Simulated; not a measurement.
# ZnIn2 (built on the sites of a database entry of MgB2), mode at q = (0, 0, -0.5) of 30.0i cm⁻¹, pattern of space group no. 63: energy from the parent against largest atomic shift, fitted and tested on a withheld row

System: ZnIn2 (built on the sites of a database entry of MgB2), mode at q = (0, 0, -0.5) of 30.0i cm⁻¹, pattern of space group no. 63, 2 Zn and 4 In in the cell. Cell as run: a = 5.149, b = 5.149, c = 5.980 Å, angles 90.0, 90.0, 60.0°, 6 atoms. From the study “ZnIn2 (built on the sites of a database entry of MgB2): following an unstable mode”.

Method: DFT PBEsol, scalar-relativistic, plane waves, norm-conserving pseudopotentials. Settings shared by all rows: cutoff 1142.88 eV, Methfessel-Paxton occupations, smearing width 0.2 eV. Each path keeps the symmetry of its pattern, so a lower phase may lie along a pattern not tried. A phonon run warned that its eigensolver left some bands unconverged in a pass. The starting cell was built on a prototype and not taken from a measurement, so the phase need not exist.

Results; the value marked ? is withheld:

```
largest atomic shift (Å)  energy from the parent (meV/atom)
                       0                               0.00
                    0.04                              -0.14
                    0.08                              -0.56
                    0.14                              -1.72
                    0.22                                  ?
                    0.32                              -7.91
                    0.45                             -10.74
                     0.6                              -5.46
```

Q: Choose a law, fit it, and give the withheld energy from the parent (largest atomic shift = 0.22 Å).

**Law.** Measured from the parent, where it is zero, the energy is expanded in even powers of the amplitude, as for a mode whose two signs are alike. In symbols, E = c2 u² + c4 u⁴ + c6 u⁶, with energy from the parent in meV/atom.

**Fit.** Least squares on 6 rows gives c2 = -99.5687, c4 = 222.069 and c6 = 34.4691.

```csv
largest atomic shift (Å),computed,fit,computed − fit
0.04,-0.14,-0.159,0.019
0.08,-0.56,-0.628,0.068
0.14,-1.72,-1.866,0.146
0.32,-7.91,-7.830,-0.080
0.45,-10.74,-10.770,0.030
0.6,-5.46,-5.456,-0.004
```

The quadratic term is negative, so the parent is unstable along this mode; the fit's minimum lies at u = 0.462 Å, 10.8 meV/atom down.

**Prediction.** At largest atomic shift = 0.22 Å the law predicts -4.295 meV/atom. The computed value is -4.17 meV/atom, 0.125 above the prediction (2.9 % of it). The row lies between fitted rows, so this is an interpolation. The miss is 1.7 times the rms residual of the fit, 0.075.

Measured cost of this study's runs, whether or not they are used above (PBEsol, ZnIn2, cutoff 1142.9 eV), all on 8 threads of Arm Neoverse V2, shared host:

| run | atoms | k-mesh | q-mesh | runs | wall time |
| --- | --- | --- | --- | --- | --- |
| SCF | 3 | 6×6×4 | – | 1 | 0.73 s |
| cell relaxation | 3 | 6×6×6 | – | 1 | 19 s |
| cell relaxation | 3 | 12×12×14 | – | 1 | 44 s |
| cell relaxation | 3 | 12×12×16 | – | 2 | 28 s to 4.9 min each |
| DFPT phonons | 3 | 12×12×16 | – | 1 | 3.9 min |
| DFPT phonons | 3 | 12×12×16 | 1×1×2 | 1 | 5.1 min |
| SCF | 3 | 12×12×16 | – | 9 | 6.9 to 10 s each |
| cell relaxation | 3 | 12×12×12 | – | 1 | 61 s |
| DFPT phonons | 3 | 12×12×12 | – | 1 | 3.3 min |
| SCF | 6 | 9×9×6 | – | 8 | 8.9 to 24 s each |

[Logs are printed without paths, hosts, clocks, repeated set-up lines and the standing remarks that a program may print on its own settings, such as how far it seeks lower states.]

[Hosts, paths, dates, database ids (printed as entryN), source tags and the programs' standing remarks are cut or masked in the printed files.]
